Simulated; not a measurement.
# How fast states decay through TeSO6, part 3 of 4

Aim: relax a made-up compound, TeSO6, and see how good a tunnel barrier it would be. It is built by putting S for part of the Te in the TeO3 structure of space group C2/m, with the volume rescaled by atomic radii. The parent structure comes from the Materials Project.

unnamed code; r2SCAN DFT, plane waves, PAW files (the session's first sound run).

So far. Step 3 (Band edges): The searched edges give 3.21 eV, as on the mesh. Step 4 (Complex bands, plane (010)): At the listed wavevectors the last open channel is at -0.10 eV and the next at +3.30 eV on the grid. At +1.60 eV, the grid energy nearest the filling level (the middle of the gap on the SCF mesh), the slowest state at the listed wavevectors decays with κ = 0.299 Å⁻¹, its amplitude falling by e over 3.3 Å.

The structure was built from a prototype and need not be the compound's stable phase.

### 5. Decay over the two-dimensional zone

Level of this step: r2SCAN DFT, plane waves, PAW files; complex bands by layer matching along the plane's normal (unnamed code).

The listed points could miss the slowest state, so one energy near mid-gap is solved on a mesh of 10×12.

input.yaml

```yaml
crystal:
  lattice:
    - [5.135528729, 0.0, 0.0]
    - [-1.577942033, 4.540813856, 0.0]
    - [-0.788971016, 2.270406928, 4.161310846]
  atoms:
    - { symbol: Te, position: [0.0, 0.1665429823, 0.6669140354] }
    - { symbol: S, position: [0.0, 0.8335296977, 0.3329406046] }
    - { symbol: O, position: [0.7958836144, 0.0333171144, 0.354531607] }
    - { symbol: O, position: [0.2059504887, 0.1765535499, 0.0402963039] }
    - { symbol: O, position: [0.2061488381, 0.9267880967, 0.6052447691] }
    - { symbol: O, position: [0.7938511619, 0.4679671342, 0.6052447691] }
    - { symbol: O, position: [0.2041163856, 0.6121512786, 0.354531607] }
    - { symbol: O, position: [0.7940495113, 0.7831501462, 0.0402963039] }
kpoints:
  mp_grid: { grid: [6, 6, 6] }
scf:
  occupations: { method: fixed }
hamiltonian:
  xc: r2scan
output:
  eigenvalues: true
  transmission: { leads: [[0, 0]], kmesh: [10, 12], e_range: [1.61, 1.62], de: 0.05 }
```

On the command line:

```bash
$ dft run input.yaml --threads 2 --pin off --max-ram 4096MiB --backend cpu --events-out ev --progress --plain --runs-dir out
```

Numbers of over 12 decimals in the logs are rounded to 6 here.

The log of the run:

```text
[...]
Crystal: 8 atoms, lattice volume = 97.040 Å³
Basis set: ecut = 500 eV, 2461 PW (Γ), exchange–correlation on 160×144×144 points (64 copies of the dense FFT grid, shifted against one another)
Bands: 37, of which v1, the nominal top of the filled ones, is band 29 counted from 1 (28 counted from 0)
Symmetry: 2 space group operations
[...]
k-points: 68 of 216 (time reversal used)
[...]
SCF iter   1: F=—  HF=-11302.039585 eV  |F-HF|=—  |Δ(HF+E_count)|=         —  Δρ=1.40e-2  dr2=1.96e-1  dr2_τ=6.24e-1  ethr=1.77e-3  ⟨swp⟩=5.0  Hψ=10722  notcnv=0  defer=408
[...]
SCF iter   8: F=-11302.199024 eV  HF=-11302.199023 eV  |F-HF|=2.34e-8  |Δ(HF+E_count)|=   5.93e-8  Δρ=7.57e-6  dr2=4.80e-8  dr2_τ=4.41e-9  ethr=1.72e-10  ⟨swp⟩=11.4  Hψ=11965  notcnv=0
SCF 1 converged in 8 iterations: F = -11302.199024 eV  dr2 = 4.80e-8
[...]
transmission: 48 of 372 steps passed
transmission: 96 of 372 steps passed
[...]
transmission: 372 of 372 steps passed
SCF converged after 8 iterations
Free energy (F): -11302.199024 eV
[...]
Internal energy: -11302.199024 eV  (E = F + TS)
E sigma→0 (E₀):  -11302.199024 eV
Fermi energy:    4.514847 eV
[...]
--- Band table (eV; the first three rows and the last of 68) ---
  k-point 0: bands = [... 25 lower, 3.6042, 3.8492, 4.1956, 4.2450, 7.7256, 10.3825, 11.3978, 13.9657, ... 4 higher]
  k-point 1: bands = [... 25 lower, 3.6353, 3.9106, 4.2710, 4.3631, 8.1726, 10.4206, 11.5857, 13.7222, ... 4 higher]
  k-point 2: bands = [... 25 lower, 3.8096, 4.1002, 4.2971, 4.4493, 8.7851, 10.4291, 11.8560, 13.6316, ... 4 higher]
  k-point 67: bands = [... 25 lower, 3.5299, 4.1658, 4.4128, 4.4736, 9.0287, 10.3288, 11.7775, 13.0930, ... 4 higher]
--- Transmission ---
  basis      : 243 plane waves across, 6 finite elements along
  points     : 62, standing for a mesh of 10 x 12
  energies   : 1 from 1.610000 to 1.610000 eV about the Fermi level; the leads are filled to 1.605367 eV, and channels, transmission and decay are at 1.610000 eV
  crystal 0  : O6S1Te1, at the sites [0, 0], period 4.1613 Å: whole cells are its period
[...]
channels       : 0.000000e0 a spin
    conductance    : none, crystal 0 has no channel at the energies, or these end too early or step too widely for 300 K: set another output.transmission.e_range or a lower de, or, where they end at an eighth of basis.ecutwfc, a higher one
    slowest decay  : 0.2986 /Å at (0.0000, 0.0000)
```

Run time: 100 s. Hardware: 2 threads of Arm Neoverse V2, shared host; peak memory 0.92 GiB.

Numbers from this step:

* least decay constant on the mesh: 0.2986 Å⁻¹

Slowest decay constant (1/Å; 0 where a channel is open) over k1 and k2. At 1.6100 eV from the Fermi level.

Values, 12 rows by 10 columns:
```
0.482 0.483 0.482 0.477 0.470 0.465 0.464 0.469 0.475 0.480
0.446 0.447 0.446 0.440 0.433 0.428 0.427 0.432 0.438 0.443
0.415 0.416 0.413 0.406 0.398 0.393 0.394 0.400 0.406 0.412
0.383 0.382 0.377 0.368 0.358 0.353 0.357 0.365 0.374 0.380
0.352 0.350 0.343 0.331 0.320 0.315 0.321 0.332 0.342 0.349
0.339 0.336 0.328 0.317 0.304 0.299 0.304 0.317 0.328 0.336
0.352 0.349 0.342 0.332 0.321 0.315 0.320 0.331 0.343 0.350
0.383 0.380 0.374 0.365 0.357 0.353 0.358 0.368 0.377 0.382
0.415 0.412 0.406 0.400 0.394 0.393 0.398 0.406 0.413 0.416
0.446 0.443 0.438 0.432 0.427 0.428 0.433 0.440 0.446 0.447
0.482 0.480 0.475 0.469 0.464 0.465 0.470 0.477 0.482 0.483
0.542 0.541 0.537 0.527 0.519 0.518 0.519 0.527 0.537 0.541
```
Columns: k1 (b1) from -0.5 to 0.4; rows upwards: k2 (b2) from -0.5 to 0.417.

The least value on the mesh is 0.299 Å⁻¹ at +1.61 eV. At that energy the listed points give about 0.299 Å⁻¹ by interpolation, so the mesh holds no clearly slower state.

### 6. Decaying states in the gap, plane (001)

The same for the (001) plane, at (0, 0), (0.3333, 0.3333) and (0.5, 0), to see how the decay depends on direction.

input.yaml

```yaml
crystal:
  lattice:
    - [4.805593703, 0.0, 0.0]
    - [-2.401219451, 4.162676541, 0.0]
    - [-0.843138969, -1.459720676, 4.850978]
  atoms:
    - { symbol: Te, position: [0.1665429823, 0.8334570177, 0.0] }
    - { symbol: S, position: [0.8335296977, 0.1664703023, 0.0] }
    - { symbol: O, position: [0.0333171144, 0.3878487214, 0.7958836144] }
    - { symbol: O, position: [0.1765535499, 0.2168498538, 0.2059504887] }
    - { symbol: O, position: [0.9267880967, 0.5320328658, 0.2061488381] }
    - { symbol: O, position: [0.4679671342, 0.0732119033, 0.7938511619] }
    - { symbol: O, position: [0.6121512786, 0.9666828856, 0.2041163856] }
    - { symbol: O, position: [0.7831501462, 0.8234464501, 0.7940495113] }
kpoints:
  mp_grid: { grid: [6, 6, 6] }
scf:
  occupations: { method: fixed }
hamiltonian:
  xc: r2scan
output:
  eigenvalues: true
  transmission:
    leads: [[0, 0]]
    kpoints: [[0.0, 0.0], [0.3333, 0.3333], [0.5, 0.0]]
    e_range: [-1.0, 4.21]
    de: 0.13
```

The log of the run:

```text
[...]
Crystal: 8 atoms, lattice volume = 97.040 Å³
Basis set: ecut = 500 eV, 2461 PW (Γ), exchange–correlation on 144×144×160 points (64 copies of the dense FFT grid, shifted against one another)
Bands: 37, of which v1, the nominal top of the filled ones, is band 29 counted from 1 (28 counted from 0)
Symmetry: 2 space group operations
[...]
k-points: 68 of 216 (time reversal used)
[...]
SCF iter   1: F=—  HF=-11302.039594 eV  |F-HF|=—  |Δ(HF+E_count)|=         —  Δρ=1.40e-2  dr2=1.96e-1  dr2_τ=6.24e-1  ethr=1.77e-3  ⟨swp⟩=5.0  Hψ=10680  notcnv=0  defer=408
[...]
SCF iter   8: F=-11302.199024 eV  HF=-11302.199024 eV  |F-HF|=2.37e-8  |Δ(HF+E_count)|=   5.89e-8  Δρ=7.61e-6  dr2=4.86e-8  dr2_τ=4.47e-9  ethr=1.72e-10  ⟨swp⟩=11.4  Hψ=11980  notcnv=0
SCF 1 converged in 8 iterations: F = -11302.199024 eV  dr2 = 4.86e-8
[...]
transmission: 7 of 21 steps passed
transmission: 14 of 21 steps passed
transmission: 21 of 21 steps passed
SCF converged after 8 iterations
Free energy (F): -11302.199024 eV
[...]
Internal energy: -11302.199024 eV  (E = F + TS)
E sigma→0 (E₀):  -11302.199024 eV
Fermi energy:    4.514847 eV
[...]
--- Band table (eV; the first three rows and the last of 68) ---
  k-point 0: bands = [... 25 lower, 3.6042, 3.8492, 4.1956, 4.2450, 7.7256, 10.3825, 11.3978, 13.9657, ... 4 higher]
  k-point 1: bands = [... 25 lower, 3.5682, 3.6603, 4.2160, 4.2309, 7.8437, 10.4252, 11.3819, 14.0241, ... 4 higher]
  k-point 2: bands = [... 25 lower, 3.5517, 3.5820, 4.2131, 4.2473, 8.0385, 10.5407, 11.3318, 14.0361, ... 4 higher]
  k-point 67: bands = [... 25 lower, 3.5337, 4.1215, 4.1641, 4.3388, 9.0554, 10.4975, 11.9564, 13.4612, ... 4 higher]
--- Transmission ---
  basis      : 211 plane waves across, 7 finite elements along
  points     : 3, as listed
[...]
crystal 0  : O6Te1S1, at the sites [0, 0], period 4.8510 Å: whole cells are its period
[...]
channels       : 0.000000e0 a spin
[...]
slowest decay  : 0.4109 /Å at (0.0000, 0.0000)
```

The job ended after 44 s (2 threads; peak memory 0.79 GiB).

Numbers from this step:

* decay constant at the filling level, zone centre: 0.4108 Å⁻¹
* decay constant at the filling level, slowest listed point: 0.4109 Å⁻¹

K parallel (0, 0); values up to 1.5 1/Å, a degenerate pair printed once or twice; energies at which all values exceed this have no row. The Im kz of the slowest decaying states by energy, zero at the highest filled level on the SCF mesh:

```
energy (eV)  decay 1 (Å⁻¹)  decay 2 (Å⁻¹)  decay 3 (Å⁻¹)  decay 4 (Å⁻¹)
      -1.00         0.0587          0.121          0.430          0.508
      -0.61          0.102          0.440          0.448          0.525
      -0.22          0.258          0.313          0.331          0.533
       0.04          0.316          0.541          0.628          0.643
       0.17          0.334          0.588          0.667          0.667
       0.43          0.363          0.649          0.699          0.724
       0.82          0.392          0.705          0.727          0.780
       1.21          0.407          0.741          0.742          0.826
       1.60          0.411          0.752          0.766          0.865
       1.99          0.401          0.756          0.784          0.891
       2.38          0.373          0.755          0.797          0.911
       2.77          0.311          0.750          0.805          0.926
       3.03          0.223          0.744          0.808          0.932
       3.42          0.729          0.810          0.938           1.06
       3.81          0.332          0.703          0.809          0.938
       4.20          0.576          0.660          0.805          0.932
```

K parallel (0.3333, 0.3333); values up to 1.5 1/Å, a degenerate pair printed once or twice; energies at which all values exceed this have no row. Table of Im kz of the slowest decaying states by energy, zero at the highest filled level on the SCF mesh:

```
energy (eV)  decay 1 (Å⁻¹)  decay 2 (Å⁻¹)  decay 3 (Å⁻¹)  decay 4 (Å⁻¹)
      -1.00          0.254          0.379          0.596          0.612
      -0.74          0.199          0.289          0.383          0.519
      -0.48          0.199          0.242          0.434          0.457
      -0.22          0.173          0.263          0.294          0.415
       0.04          0.187          0.369          0.384          0.638
       0.30          0.405          0.454          0.460          0.692
       0.56          0.487          0.508          0.509          0.729
       0.82          0.538          0.543          0.546          0.758
       1.08          0.570          0.575          0.575          0.780
       1.34          0.593          0.597          0.603          0.798
       1.60          0.611          0.615          0.624          0.812
       1.86          0.626          0.629          0.641          0.824
       2.12          0.638          0.639          0.654          0.832
       2.38          0.648          0.648          0.665          0.838
       2.64          0.653          0.656          0.673          0.842
       2.90          0.657          0.661          0.678          0.843
       3.16          0.658          0.665          0.681          0.841
       3.42          0.657          0.667          0.683          0.835
       3.68          0.653          0.666          0.682          0.825
       3.94          0.644          0.663          0.678          0.807
       4.20          0.624          0.658          0.669          0.770
```

K parallel (0.5, 0); values up to 1.5 1/Å, a degenerate pair printed once or twice; energies at which all values exceed this have no row. The Im kz of the slowest decaying states by energy, zero at the highest filled level on the SCF mesh:

```
energy (eV)  decay 1 (Å⁻¹)  decay 2 (Å⁻¹)  decay 3 (Å⁻¹)  decay 4 (Å⁻¹)
      -1.00          0.140          0.251          0.490          0.651
      -0.74         0.0556          0.365          0.439          0.736
      -0.61          0.205          0.300          0.408          0.457
      -0.35          0.269          0.455          0.806          0.983
      -0.22          0.252          0.271          0.472          0.826
       0.04          0.321          0.379          0.522          0.667
       0.30          0.426          0.504          0.611          0.844
       0.43          0.462          0.540          0.647          0.891
       0.69          0.515          0.594          0.708          0.909
       0.82          0.536          0.615          0.736          0.920
       1.08          0.570          0.650          0.788          0.863
       1.34          0.598          0.678          0.831          0.971
       1.47          0.609          0.690          0.836          0.973
       1.73          0.629          0.711          0.848          0.972
       1.86          0.637          0.720          0.839          0.869
       2.12          0.651          0.735          0.816          0.937
       2.38          0.663          0.748          0.802          0.951
       2.51          0.667          0.754          0.796          0.956
       2.77          0.675          0.762          0.782          0.964
       2.90          0.678          0.766          0.775          0.967
       3.16          0.682          0.760          0.771          0.971
       3.42          0.683          0.743          0.772          0.972
       3.55          0.682          0.734          0.771          0.972
       3.81          0.672          0.717          0.763          0.968
       3.94          0.660          0.712          0.756          0.965
       4.20          0.615          0.708          0.727          0.954
```

At the listed wavevectors the last open channel is at -0.09 eV and the next at +3.29 eV on the grid. At +1.60 eV, the grid energy nearest the filling level (the middle of the gap on the SCF mesh), the slowest state at the listed wavevectors decays with κ = 0.411 Å⁻¹, its amplitude falling by e over 2.4 Å; the first such run, plane (010), gave 0.299 Å⁻¹.

### 7. Band edges at another level, cutoff 1380 eV

This step: r2SCAN DFT, plane waves, JTH PAW files (unnamed code).

The edges again with JTH files, at the same atoms. Against that run the cutoff is 1380 eV against 500.

Edit input.yaml of step 6 so:

```diff
@@ -2,5 +2,5 @@
   lattice:
-    - [4.805593703, 0.0, 0.0]
-    - [-2.401219451, 4.162676541, 0.0]
-    - [-0.843138969, -1.459720676, 4.850978]
+    - [2.4032201949, -4.1613108459, -0.0418996167]
+    - [2.4032201949, 4.1613108459, -0.0418996167]
+    - [-1.600905669, 0.0, 4.8796266623]
   atoms:
@@ -16,2 +16,3 @@
   mp_grid: { grid: [6, 6, 6] }
+  band_path: { path: [VBM, CBM], npoints: 30 }
 scf:
@@ -20,8 +21,4 @@
   xc: r2scan
+  pseudopotentials: { kind: paw, source: jth }
 output:
   eigenvalues: true
-  transmission:
-    leads: [[0, 0]]
-    kpoints: [[0.0, 0.0], [0.3333, 0.3333], [0.5, 0.0]]
-    e_range: [-1.0, 4.21]
-    de: 0.13
```

The log of the run:

```text
Warning: <dir> the checks of this Te dataset prove no rule for summing its radial tables, as where they were carried onto another mesh than they were made on, and Gregory's rule is taken, under which a leading mesh point left out moves its sums only by what lay on the interval it spanned. That does not make them correct, and they differ from Quantum ESPRESSO's on this file; a re-export a fraction of a mesh step off can move them. hamiltonian.pseudopotentials.radial_quadrature: simpson_from_first_knot sums it by `pw.x`'s rule; on a PAW file no value gives `pw.x`'s numbers. What more to know: hamiltonian.pseudopotentials.radial_quadrature, in the input reference
Warning: <dir> the checks of this S dataset prove no rule for summing its radial tables, as where they were carried onto another mesh than they were made on, and Gregory's rule is taken, under which a leading mesh point left out moves its sums only by what lay on the interval it spanned. That does not make them correct, and they differ from Quantum ESPRESSO's on this file; a re-export a fraction of a mesh step off can move them. hamiltonian.pseudopotentials.radial_quadrature: simpson_from_first_knot sums it by `pw.x`'s rule; on a PAW file no value gives `pw.x`'s numbers. What more to know: hamiltonian.pseudopotentials.radial_quadrature, in the input reference
Warning: <dir> the checks of this O dataset prove no rule for summing its radial tables, as where they were carried onto another mesh than they were made on, and Gregory's rule is taken, under which a leading mesh point left out moves its sums only by what lay on the interval it spanned. That does not make them correct, and they differ from Quantum ESPRESSO's on this file; a re-export a fraction of a mesh step off can move them. hamiltonian.pseudopotentials.radial_quadrature: simpson_from_first_knot sums it by `pw.x`'s rule; on a PAW file no value gives `pw.x`'s numbers. What more to know: hamiltonian.pseudopotentials.radial_quadrature, in the input reference
[...]
Crystal: 8 atoms, lattice volume = 97.040 Å³
Basis set: ecut = 1380 eV, 11357 PW (Γ), exchange–correlation on 240×240×256 points (64 copies of the dense FFT grid, shifted against one another)
Bands: 32, of which v1, the nominal top of the filled ones, is band 24 counted from 1 (23 counted from 0)
Symmetry: 2 space group operations
[...]
k-points: 68 of 216 (time reversal used)
[...]
SCF iter   1: F=—  HF=-9258.671470 eV  |F-HF|=—  |Δ(HF+E_count)|=         —  Δρ=1.36e-1  dr2=1.74e1  dr2_τ=2.92e0  ethr=3.10e-3  ⟨swp⟩=6.9  Hψ=12990  notcnv=0  defer=408
[...]
SCF iter  10: F=-9254.405054 eV  HF=-9254.405054 eV  |F-HF|=4.60e-9  |Δ(HF+E_count)|=   2.91e-8  Δρ=5.64e-6  dr2=2.86e-8  dr2_τ=9.99e-9  ethr=2.08e-10  ⟨swp⟩=19.8  Hψ=18573  notcnv=0
SCF 1 converged in 10 iterations: F = -9254.405054 eV  dr2 = 2.86e-8
[...]
SCF converged after 10 iterations
Free energy (F): -9254.405054 eV
[...]
Internal energy: -9254.405054 eV  (E = F + TS)
E sigma→0 (E₀):  -9254.405054 eV
Fermi energy:    3.646780 eV
[...]
--- Band table (eV; the first three rows and the last of 68) ---
  k-point 0: bands = [... 20 lower, 2.7027, 3.0725, 3.3202, 3.3699, 6.7379, 9.3898, 10.4841, 13.0374, ... 4 higher]
  k-point 1: bands = [... 20 lower, 2.7006, 2.8415, 3.3421, 3.3551, 6.8520, 9.4386, 10.4635, 13.0936, ... 4 higher]
  k-point 2: bands = [... 20 lower, 2.6776, 2.6960, 3.3338, 3.3745, 7.0373, 9.5671, 10.4037, 13.1017, ... 4 higher]
  k-point 67: bands = [... 20 lower, 2.6924, 3.2121, 3.3237, 3.4876, 7.9518, 9.6214, 11.0959, 12.5569, ... 4 higher]
```

Elapsed: 5.5 min, on 2 threads; peak memory 1.8 GiB.

Numbers from this step:

| Item | Value |
| --- | --- |
| free energy | -9254.4051 eV |
| Fermi energy | 3.647 eV |
| gap on the k-mesh | 3.091 eV |
| gap on path | 3.091 eV, by band count; negative where bands overlap |
| direct gap on path | 3.368 eV |
| edge places on path | 0, 1.384 1/A along the path |

[end of part 3 of 4]

[Logs are printed without paths, hosts, clocks, repeated set-up lines and the standing remarks that a program may print on its own settings, such as how far it seeks lower states.]

[Hosts, paths, dates, database ids (printed as entryN), source tags and the programs' standing remarks are cut or masked in the printed files.]
